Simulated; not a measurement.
# Band gap of C2S3 (P2_1/c) from density functionals to GW, part 2 of 3

Aim: the gap of C2S3 (P2_1/c) at several levels of theory on one structure, with the time that each takes.

Density functionals, hybrids and G0W0, plane waves, PAW. Known limits of the many-body steps: finite bands, screening cutoff and k mesh; no spin-orbit coupling in G0W0; screening cutoff under 40 eV in some runs.

So far. Step 4 (PBE on the 4×4×2 mesh): Over mesh and path the gap is 1.590 eV, from k = (-0.500, 0.100, 0.000) to k = Γ. The least direct gap found is 1.607 eV, at k = (-0.500, 0.150, 0.000). On the 4×4×2 mesh alone the same run gives 1.592 eV, so that mesh misses an edge of PBE: 1.592 − 1.590 = +0.002 eV. PBE against PBEsol: 1.590 − 1.561 = +0.029 eV, with the same mesh, files and cutoff, and both edges at the same k points.

In doubt: masses and optical values from hybrid runs of this build are listed as unsure (step 10), which bears on the screening that GW takes from such a start.

### 6. HSE06 on the 4×2×2 mesh

HSE06 mixes in a quarter of exact exchange at short range.

This step: DFT, HSE06, plane waves, PAW; PAW set soft_1.

Input file input.yaml:

```yaml
crystal:
  lattice:
    - [5.805, 0.0, 0.0]
    - [0.0, 6.6377, 0.0]
    - [-3.5391430821, 0.0, 10.1819277854]
  atoms:
    - { symbol: C, position: [0.4275340412, 0.9956591813, 0.0389019337] }
    - { symbol: C, position: [0.5724659588, 0.4956591813, 0.4610980663] }
    - { symbol: C, position: [0.5724659588, 0.0043408187, 0.9610980663] }
    - { symbol: C, position: [0.4275340412, 0.5043408187, 0.5389019337] }
    - { symbol: C, position: [0.2857765633, 0.3123523348, 0.8947240389] }
    - { symbol: C, position: [0.7142234367, 0.8123523348, 0.6052759611] }
    - { symbol: C, position: [0.7142234367, 0.6876476652, 0.1052759611] }
    - { symbol: C, position: [0.2857765633, 0.1876476652, 0.3947240389] }
    - { symbol: S, position: [0.2143970329, 0.1860506622, 0.019479966] }
    - { symbol: S, position: [0.7856029671, 0.6860506622, 0.480520034] }
    - { symbol: S, position: [0.7856029671, 0.8139493378, 0.980520034] }
    - { symbol: S, position: [0.2143970329, 0.3139493378, 0.519479966] }
    - { symbol: S, position: [0.5239473935, 0.2046179098, 0.852551854] }
    - { symbol: S, position: [0.4760526065, 0.7046179098, 0.647448146] }
    - { symbol: S, position: [0.4760526065, 0.7953820902, 0.147448146] }
    - { symbol: S, position: [0.5239473935, 0.2953820902, 0.352551854] }
    - { symbol: S, position: [0.1369031152, 0.5137988273, 0.8191576789] }
    - { symbol: S, position: [0.8630968848, 0.0137988273, 0.6808423211] }
    - { symbol: S, position: [0.8630968848, 0.4862011727, 0.1808423211] }
    - { symbol: S, position: [0.1369031152, 0.9862011727, 0.3191576789] }
kpoints:
  mp_grid: { grid: [4, 2, 2] }
  band_path:
    path:
      - [0.0, 0.0, 0.0]
      - [0.0, 0.5, 0.0]
      - [0.0, 0.5, 0.5]
      - [0.0, 0.0, 0.5]
      - [-0.5, 0.0, 0.5]
      - [-0.5, 0.5, 0.5]
      - [-0.5, 0.5, 0.0]
      - [-0.5, 0.0, 0.0]
      - [-0.5, 0.1, 0.0]
      - [-0.5, 0.15, 0.0]
    npoints: 1
hamiltonian:
  xc: hse06
  pseudopotentials: { kind: paw, paw: { folder: soft_1 } }
scf:
  occupations: { method: fixed }
  n_extra_bands: 10
output:
  eigenvalues: true
```

Run with:

```console
dft run input.yaml --threads 2 --pin off --max-ram 92160MiB --backend cuda --events-out ev --progress --plain --runs-dir out --devices 1 --max-vram 13GiB
```

Numbers of over 12 decimals in the logs are rounded to 6 here.

The program printed:

```text
[...]
GPUs: using 1 of 1 available (devices: 1).
[...]
davidson cushion auto → on  (no smearing: the cushion is to keep the highest requested band from converging to the state above it; pin scf.eigensolver.cushion to override)
[...]
GPU FFT provider: cuFFT
GPU libraries: cuBLAS 13.8.2, cuFFT 12.4.0, cuSOLVER 12.3.4
Crystal: 20 atoms, lattice volume = 392.328 Å³
Basis set: ecut = 420 eV, 7669 PW (Γ)
[...]
E sigma→0 (E₀):  -12830.806531 eV
Fermi energy:    3.239572 eV
[...]
--- Band table (eV; the first three rows and the last of 12) ---
  k-point 0: bands = [... 48 lower, 2.3144, 2.6431, 2.8062, 3.0461, 5.5622, 6.2779, 6.3975, 6.4257, ... 6 higher]
  k-point 1: bands = [... 48 lower, 2.4241, 2.4241, 3.0253, 3.0253, 5.8548, 5.8548, 6.5470, 6.5470, ... 6 higher]
  k-point 2: bands = [... 48 lower, 2.4933, 2.4933, 3.0218, 3.0218, 6.0513, 6.0513, 6.4315, 6.4315, ... 6 higher]
  k-point 11: bands = [... 48 lower, 2.2236, 2.2236, 2.9871, 2.9871, 5.7739, 5.7739, 6.0654, 6.0654, ... 6 higher]
[key lines of the parts left out:]
Free energy (F): -12830.806531 eV
```

Wall time 80 s (1 × NVIDIA H100 80GB HBM3 (shared by 6 runs) with 2 threads of AMD EPYC 7R13 (Zen 3), shared host); peak memory 1.7 GiB; 2.1 min of CPU time.

This step gave:

| Property | Result |
| --- | --- |
| gap | 2.322 eV |
| valence top at | k = (-0.500, 0.100, 0.000) |
| conduction bottom at | Γ |
| least direct gap | 2.361 eV |
| exact-exchange fraction | 0.25 |

Over mesh and listed points the gap is 2.322 eV, from k = (-0.500, 0.100, 0.000) to k = Γ. The least direct gap found is 2.361 eV, at k = (-0.500, 0.150, 0.000). HSE06 against PBE: 2.322 − 1.590 = +0.732 eV. The runs also differ in mesh (4×4×2 and 4×2×2), so how much of this comes from the functional alone is not known.

### 7. PBE0 on the 4×2×2 mesh

PBE0 mixes in a quarter of exact exchange at all distances.

This step: DFT, PBE0, plane waves, PAW; PAW set soft_1.

Changes to input.yaml since step 6:

```diff
@@ -42,3 +42,3 @@
 hamiltonian:
-  xc: hse06
+  xc: pbe0
   pseudopotentials: { kind: paw, paw: { folder: soft_1 } }
```

The program printed:

```text
[...]
GPUs: using 1 of 1 available (devices: 1).
[...]
GPU FFT provider: cuFFT
GPU libraries: cuBLAS 13.8.2, cuFFT 12.4.0, cuSOLVER 12.3.4
Crystal: 20 atoms, lattice volume = 392.328 Å³
Basis set: ecut = 420 eV, 7669 PW (Γ)
Bands: 62, of which v1, the nominal top of the filled ones, is band 52 counted from 1 (51 counted from 0)
Symmetry: 4 space group operations
[...]
k-points: 12 of 16
[...]
E sigma→0 (E₀):  -12833.547942 eV
Fermi energy:    2.877817 eV
[...]
--- Band table (eV; the first three rows and the last of 12) ---
  k-point 0: bands = [... 48 lower, 1.9295, 2.2602, 2.4332, 2.6791, 5.9026, 6.6359, 6.7650, 6.7909, ... 6 higher]
  k-point 1: bands = [... 48 lower, 2.0359, 2.0359, 2.6583, 2.6583, 6.2029, 6.2029, 6.9155, 6.9155, ... 6 higher]
  k-point 2: bands = [... 48 lower, 2.1074, 2.1074, 2.6546, 2.6546, 6.4027, 6.4027, 6.7970, 6.7970, ... 6 higher]
  k-point 11: bands = [... 48 lower, 1.8320, 1.8320, 2.6179, 2.6179, 6.1290, 6.1290, 6.4180, 6.4180, ... 6 higher]
[key lines of the parts left out:]
Free energy (F): -12833.547942 eV
```

Run time: 83 s. Hardware: 1 × NVIDIA H100 80GB HBM3 (shared by 6 runs) with 2 threads; peak memory 1.7 GiB.

Numbers from this step:

* gap: 3.018 eV
* valence top at: k = (-0.500, 0.150, 0.000)
* conduction bottom at: Γ
* least direct gap: 3.069 eV
* exact-exchange fraction: 0.25

Over mesh and listed points the gap is 3.018 eV, from k = (-0.500, 0.150, 0.000) to k = Γ. The least direct gap found is 3.069 eV, at k = (-0.500, 0.150, 0.000). On the 4×2×2 mesh alone the same run gives 3.025 eV, so that mesh misses an edge of PBE0: 3.025 − 3.018 = +0.007 eV. PBE0 against HSE06: 3.018 − 2.322 = +0.696 eV. Mesh, set of files and cutoff are the same, but the valence top lies at another k point, so this need not be the shift of one pair of states.

### 8. DDH-PBE0 on the 4×2×2 mesh

The input asks for a share of exact exchange of one over the crystal's ε∞, which the program works out first.

This step: DFT, dielectric-dependent PBE0 (fraction 1/eps_inf of PBE), plane waves, PAW; PAW set soft_1.

Changes to input.yaml since step 7:

```diff
@@ -26,2 +26,3 @@
     - { symbol: S, position: [0.1369031152, 0.9862011727, 0.3191576789] }
+  host: atoms
 kpoints:
@@ -42,3 +43,6 @@
 hamiltonian:
-  xc: pbe0
+  xc:
+    exchange: pbe
+    correlation: pbe
+    exx: { coeff: inverse_dielectric }
   pseudopotentials: { kind: paw, paw: { folder: soft_1 } }
@@ -49 +53,5 @@
   eigenvalues: true
+  write_density: true
+  write_potential: true
+  elf: true
+  volumetric_format: npy
```

The program printed:

```text
[...]
the fraction of exact exchange is that of a crystal of C8S12
GPUs: using 1 of 1 available (devices: 1).
[...]
a weight of exact exchange comes from the crystal, and the text's number only plans the run
Solving k-mesh 2×2×2 for the fraction of exact exchange
[...]
E sigma→0 (E₀):  -12832.068905 eV
Fermi energy:    3.028224 eV
[...]
--- Band table (eV; the first three rows and the last of 12) ---
  k-point 0: bands = [... 48 lower, 2.1168, 2.4537, 2.5862, 2.8325, 5.7920, 6.5077, 6.6304, 6.6674, ... 6 higher]
  k-point 1: bands = [... 48 lower, 2.2347, 2.2347, 2.8109, 2.8109, 6.0879, 6.0879, 6.7831, 6.7831, ... 6 higher]
  k-point 2: bands = [... 48 lower, 2.3068, 2.3068, 2.8066, 2.8066, 6.2811, 6.2811, 6.6711, 6.6711, ... 6 higher]
  k-point 11: bands = [... 48 lower, 2.0346, 2.0346, 2.7730, 2.7730, 6.0124, 6.0124, 6.2945, 6.2945, ... 6 higher]
[key lines of the parts left out:]
Free energy (F): -12832.068905 eV
```

The job ended after 1.8 min (1 × NVIDIA H100 80GB HBM3 (shared by 6 runs) with 2 threads; peak memory 3.3 GiB; 2.8 min of CPU time).

This step gave:

- gap: 2.758 eV
- valence top at: k = (-0.500, 0.150, 0.000)
- conduction bottom at: Γ
- least direct gap: 2.805 eV
- exact-exchange fraction: 0.2058

Over mesh and listed points the gap is 2.758 eV, from k = (-0.500, 0.150, 0.000) to k = Γ. The least direct gap found is 2.805 eV, at k = (-0.500, 0.150, 0.000). On the 4×2×2 mesh alone the same run gives 2.764 eV, so that mesh misses an edge of DDH-PBE0: 2.764 − 2.758 = +0.006 eV. DDH-PBE0 against PBE0: 2.758 − 3.018 = −0.260 eV, with the same mesh, files and cutoff, and both edges at the same k points.

### 9. G0W0@PBE, 4×2×2 mesh, 1027 empty bands, screening to 110 eV, PAW set soft_1 files

G0W0 replaces the xc potential by a self-energy built once from the orbitals of the start. Levels are corrected in the window of bands that the input names, at points of the mesh.

This step: G0W0 on PBE, plane waves, PAW; PAW set soft_1.

Changes to input.yaml since step 8:

```diff
@@ -26,23 +26,6 @@
     - { symbol: S, position: [0.1369031152, 0.9862011727, 0.3191576789] }
-  host: atoms
 kpoints:
   mp_grid: { grid: [4, 2, 2] }
-  band_path:
-    path:
-      - [0.0, 0.0, 0.0]
-      - [0.0, 0.5, 0.0]
-      - [0.0, 0.5, 0.5]
-      - [0.0, 0.0, 0.5]
-      - [-0.5, 0.0, 0.5]
-      - [-0.5, 0.5, 0.5]
-      - [-0.5, 0.5, 0.0]
-      - [-0.5, 0.0, 0.0]
-      - [-0.5, 0.1, 0.0]
-      - [-0.5, 0.15, 0.0]
-    npoints: 1
 hamiltonian:
-  xc:
-    exchange: pbe
-    correlation: pbe
-    exx: { coeff: inverse_dielectric }
+  xc: pbe
   pseudopotentials: { kind: paw, paw: { folder: soft_1 } }
@@ -50,8 +33,7 @@
   occupations: { method: fixed }
-  n_extra_bands: 10
-output:
-  eigenvalues: true
-  write_density: true
-  write_potential: true
-  elf: true
-  volumetric_format: npy
+gw:
+  n_empty_bands: 1027
+  ecut_chi: 110.0
+  qp_bands: [v4, c4]
+  qp_kpoints: band_edges
+  screening: { model: contour_deformation }
```

The program printed:

```text
GPUs: using 1 of 1 available (devices: 1).
[...]
GPU FFT provider: cuFFT
GPU libraries: cuBLAS 13.8.2, cuFFT 12.4.0, cuSOLVER 12.3.4
Crystal: 20 atoms, lattice volume = 392.328 Å³
Basis set: ecut = 420 eV, 7669 PW (Γ)
Bands: 72, of which v1, the nominal top of the filled ones, is band 52 counted from 1 (51 counted from 0)
Symmetry: 4 space group operations
[...]
k-points: 12 of 16
[...]
0    56      6.0954   -10.0876    -3.7577   -14.4859  0.7292     6.7528     6.7361  root
[...]
11    53      5.4818    -9.4394    -3.5510   -13.5983  0.7373     6.0996     6.0896  root
    11    54      5.4818    -9.4394    -3.5510   -13.5983  0.7373     6.0996     6.0896  root
    11    55      5.7379    -9.7125    -3.6541   -14.0239  0.7316     6.4087     6.3952  root
    11    56      5.7379    -9.7125    -3.6541   -14.0239  0.7316     6.4087     6.3952  root
[key lines of the parts left out:]
SCF converged after 10 iterations
Free energy (F): -12825.503343 eV
Fermi energy:    3.708623 eV
```

Wall time 74 s (1 × NVIDIA H100 80GB HBM3 (shared by 6 runs) with 2 threads); peak memory 4.6 GiB; 2 min of CPU time.

This step gave:

```yaml
bands_summed: 1079
rpa_eps_infinity_on_this_mesh_eigenvalues: 4.109, 4.662, 5.043
plane_waves_in_the_screening_matrix: 1033
g0w0_gap_over_the_corrected_points: 2.804 eV
k_of_the_valence_top: -0.5, 0, 0
k_of_the_conduction_bottom: 0, 0, 0
starting_gap_on_the_mesh: 1.591 eV
z_at_the_valence_top: 0.7318
z_at_the_conduction_bottom: 0.7375
least_direct_g0w0_gap_over_the_corrected_points: 2.842 eV
```

Over all 12 irreducible mesh points the G0W0 gap is 2.804 eV, from k = (-0.500, 0.000, 0.000) to k = Γ. The PBE gap of this run on the mesh is 1.591 eV. The two states that bound the G0W0 gap lie that far apart at the start, so the correction of the gap is 2.804 − 1.591 = +1.213 eV.

### 10. G0W0@HSE06, 4×2×2 mesh, 1027 empty bands, screening to 110 eV, PAW set soft_1 files

This step: G0W0 on HSE06, plane waves, PAW; PAW set soft_1.

Changes to input.yaml since step 9:

```diff
@@ -29,3 +29,3 @@
 hamiltonian:
-  xc: pbe
+  xc: hse06
   pseudopotentials: { kind: paw, paw: { folder: soft_1 } }
```

The program printed:

```text
GPUs: using 1 of 1 available (devices: 1).
[...]
GPU FFT provider: cuFFT
GPU libraries: cuBLAS 13.8.2, cuFFT 12.4.0, cuSOLVER 12.3.4
Crystal: 20 atoms, lattice volume = 392.328 Å³
Basis set: ecut = 420 eV, 7669 PW (Γ)
Bands: 72, of which v1, the nominal top of the filled ones, is band 52 counted from 1 (51 counted from 0)
Symmetry: 4 space group operations
[...]
k-points: 12 of 16
[...]
0    55      6.3976    -9.4186    -3.6697   -13.6065  0.7707     6.9211     6.9158  root
     0    56      6.4257    -9.8075    -3.4983   -13.8049  0.7738     6.9295     6.9249  root
[...]
11    53      5.7739    -9.1173    -3.3655   -12.9576  0.7797     6.2521     6.2487  root
    11    54      5.7739    -9.1173    -3.3655   -12.9576  0.7797     6.2521     6.2487  root
    11    55      6.0654    -9.3855    -3.4602   -13.3565  0.7753     6.5805     6.5762  root
    11    56      6.0654    -9.3855    -3.4602   -13.3565  0.7753     6.5805     6.5762  root
[key lines of the parts left out:]
Free energy (F): -12830.806531 eV
Fermi energy:    3.239562 eV
```

It took 6.8 min on 1 × NVIDIA H100 80GB HBM3 (shared by 6 runs) with 2 threads; peak memory 5.2 GiB.

This step gave:

```
bands summed                                    : 1079
RPA ε∞ on this mesh (eigenvalues)               : 3.444, 3.793, 4.180
plane waves in the screening matrix             : 1033
G0W0 gap over the corrected points              : 3.214 eV
k of the valence top                            : -0.5, 0, 0
k of the conduction bottom                      : 0, 0, 0
starting gap on the mesh                        : 2.323 eV
Z at the valence top                            : 0.7748
Z at the conduction bottom                      : 0.7801
least direct G0W0 gap over the corrected points : 3.253 eV
```

Over all 12 irreducible mesh points the G0W0 gap is 3.214 eV, from k = (-0.500, 0.000, 0.000) to k = Γ. The HSE06 gap of this run on the mesh is 2.323 eV. The two states that bound the G0W0 gap lie that far apart at the start, so the correction of the gap is 3.214 − 2.323 = +0.891 eV. G0W0@HSE06 against G0W0@PBE with 1079 bands: 3.214 − 2.804 = +0.410 eV, with the same mesh, files and cutoffs, and both edges at the same k points.

(Continued in part 3 of 3.)

[Paths, hosts, dates, memory and timing lines, banners, echoed tables and standing remarks are left out of the program output.]

[Logs are printed without paths, hosts, clocks, repeated set-up lines and the standing remarks that a program may print on its own settings, such as how far it seeks lower states.]

[Runs of the session that timed out or met a known fault of the program may be left out.]

[Cells called generated may have been cut or substituted from an entry of the Crystallography Open Database or the Materials Project.]

[Hosts, paths, dates, database ids (printed as entryN), source tags and the programs' standing remarks are cut or masked in the printed files.]

[Where an RPA ε∞ is given, it is that of the G0W0 mesh and is not shown converged in it. Names of k-points follow the symmetry that the program found, which can be lower than the space group named. Band edges on a path are those of the sampled points; other points can move an edge, and change direct to indirect where valleys lie close.]

[Hybrid gaps are those of their k-mesh and are not shown converged in it.]
